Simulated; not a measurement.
# Te2W monolayer (2H) under biaxial strain in the plane of the sheet, part 2 of 2

Wanted: the shifts of the zone-centre modes of Te2W monolayer (2H) with strain.

DFT PBEsol, scalar-relativistic, plane waves, PAW; PAW set soft_1.

So far, highest optical mode at the zone centre (no LO-TO term) (cm⁻¹): step 4 (modes at rest) 247; step 6 (strain 5 %) 236.

### 7. A member of the series: biaxial strain of -3 % in the plane of the sheet (continued)

Step by step:

```
step  energy less that of the first step (eV)  largest force component (eV/Å)
   1                                   0.0000                          0.2320
   2                                   0.0264                          0.6452
   3                                  -0.0035                          0.0113
   4                                  -0.0035                          0.0002
   5                                  -0.0035                          0.0002
```

Relaxation step 2 was tried and not accepted.

The run keeps the 12 symmetry operations that it works with, so distortions that break them were not tested.

The atoms that moved most (Å):

```
atom     dx     dy      dz  length
 Te3  0.000  0.000  -0.015   0.015
 Te2  0.000  0.000   0.015   0.015
```

Final coordinates:

```
W Te
1.0
     3.39040    0.00000    0.00000
    -1.69520    2.93618    0.00000
     0.00000    0.00000   31.00000
W Te
1 2
Direct
  0.33333 0.66667 0.32258
  0.66667 0.33333 0.38242
  0.66667 0.33333 0.26274
```

Numbers from this step:

| Quantity | Value |
| --- | --- |
| gap on the k-mesh | 1.292 eV |
| area per atom | 3.318 Å² |

The largest force component left is 0.21 meV/Å.

### 8. Modes of this member: biaxial strain of -3 % in the plane of the sheet

The zone-centre modes follow for biaxial strain of -3 % in the plane of the sheet.

input.yaml reads:

```yaml
crystal:
  lattice:
    - [3.3904037455, 0.0, 0.0]
    - [-1.6952018727, 2.9361757727, 0.0]
    - [0.0, 0.0, 31.0]
  atoms:
    - { symbol: W, position: [0.3333333333, 0.6666666667, 0.3225806452] }
    - { symbol: Te, position: [0.6666666667, 0.3333333333, 0.3824216875] }
    - { symbol: Te, position: [0.6666666667, 0.3333333333, 0.2627396029] }
  periodic: [true, true, false]
kpoints:
  mp_grid: { grid: [9, 9, 1] }
hamiltonian:
  xc: pbesol
  pseudopotentials: { kind: paw, paw: { folder: soft_1 }, xc_functional: pbe }
scf:
  occupations: { method: fixed }
output:
  eigenvalues: true
phonons:
  method: dfpt
```

On the command line:

```
dft run input.yaml --threads 4 --pin off --max-ram 16384MiB --backend cpu --events-out ev --progress --plain --runs-dir out
```

Elapsed: 45 s, on 4 threads of Arm Neoverse V2, shared host; peak memory 1.1 GiB.

Numbers from this step:

```yaml
sum_rule_residual_before_enforcement: 1.96e-4 eV/Å²
highest_optical_mode_at_the_zone_centre_no_lo_to_term: 250.8 cm⁻¹
lowest_optical_zone_centre_mode: 122.2 cm⁻¹
```

Without the LO-TO term. Patterns of degenerate modes are one choice out of their space. The modes at Γ (shares of kinetic energy by element, %):

```
mode  frequency (cm⁻¹)  symmetry  W %  Te %
   1               0.0  acoustic   42    58
   2               0.0  acoustic   42    58
   3               0.0  acoustic   42    58
   4             122.2       E''    0   100
   5             122.2       E''    0   100
   6             179.6       A1'    0   100
   7             199.1        E'   58    42
   8             199.1        E'   58    42
   9             250.8      A2''   58    42
```

The lowest optical mode is real, 122 cm⁻¹, and the highest lies at 250.8 cm⁻¹.

### 9. The series together

The members are set side by side, also those not shown above.

Energies are extrapolated to zero smearing, and E0 is that at rest; the cell is clamped and the atoms are relaxed. State of the crystal along the series:

```
strain (%)  E - E0 (meV/atom)  gap on mesh (eV)
        -3              23.94             1.292
        -2              10.38              1.33
        -1               2.54             1.332
         0                  0             1.206
         1              2.429             1.091
         2              9.522            0.9871
         3              21.02            0.8942
         4              36.69            0.8123
         5              56.33             0.741
```

Optical modes are counted from below at rest and tracked from member to member by their patterns, and modes that stay within 0.3 cm⁻¹ of each other stand once; labels, where given, are those at rest; the cell is clamped and the atoms are relaxed. Optical modes along the series:

```
strain (%)  optical mode 1 E'' (cm⁻¹)  optical mode 2 A1' (cm⁻¹)  optical mode 3 E' (cm⁻¹)  optical mode 4 A2'' (cm⁻¹)
        -3                      122.2                      179.6                     199.1                       250.8
        -2                      122.3                      179.3                     199.1                       249.9
        -1                      122.3                      179.1                     198.9                       248.7
         0                        122                      178.9                     198.3                       247.3
         1                      121.7                      178.7                     197.3                       245.7
         2                      121.1                      178.5                     196.1                       243.8
         3                      120.4                      178.3                     194.5                       241.6
         4                      119.5                      178.1                     192.6                       239.1
         5                      118.5                      177.9                     190.4                       236.4
```

Value and slope at zero strain of a cubic (a lower polynomial where under five rows exist) through the rows within 2 % of rest. Slopes at rest:

```
               mode  frequency (cm⁻¹)  shift per percent of strain (cm⁻¹)
 optical mode 1 E''               122                               -0.29
 optical mode 2 A1'             178.9                               -0.22
  optical mode 3 E'             198.3                               -0.78
optical mode 4 A2''             247.3                               -1.53
```

### 10. Results

```
members                                                          : 9
highest optical mode at the zone centre (no LO-TO term), at rest : 247.3 cm⁻¹
optical mode 1 E'', shift per percent                            : -0.29 cm⁻¹
optical mode 2 A1', shift per percent                            : -0.22 cm⁻¹
optical mode 3 E', shift per percent                             : -0.78 cm⁻¹
optical mode 4 A2'', shift per percent                           : -1.53 cm⁻¹
```

**Reading.** Within 2 % of rest optical mode 1 E'' and optical mode 3 E' bend away from a straight line, so a single slope holds only near rest. The fastest shift in the table of slopes is -1.5 cm⁻¹ for each percent (optical mode 4 A2''). These are harmonic frequencies at zero temperature: anharmonic shifts, linewidths and thermal expansion are left out. Spin-orbit coupling is left out, which can matter for the heavy elements here. The starting cell was built on a prototype and not taken from a measurement. The PAW files were made for PBE; the program adapts parts of them to the functional of the run, but their partial waves stay those of PBE, an approximation that was not tested in this session. Only the zone centre was solved, so an instability at another wavevector cannot show here. In a sheet the LO-TO splitting vanishes at the zone centre, so no such term is missing here.

[Logs are printed without paths, hosts, clocks, repeated set-up lines and the standing remarks that a program may print on its own settings, such as how far it seeks lower states.]

[Hosts, paths, dates, database ids (printed as entryN), source tags and the programs' standing remarks are cut or masked in the printed files.]
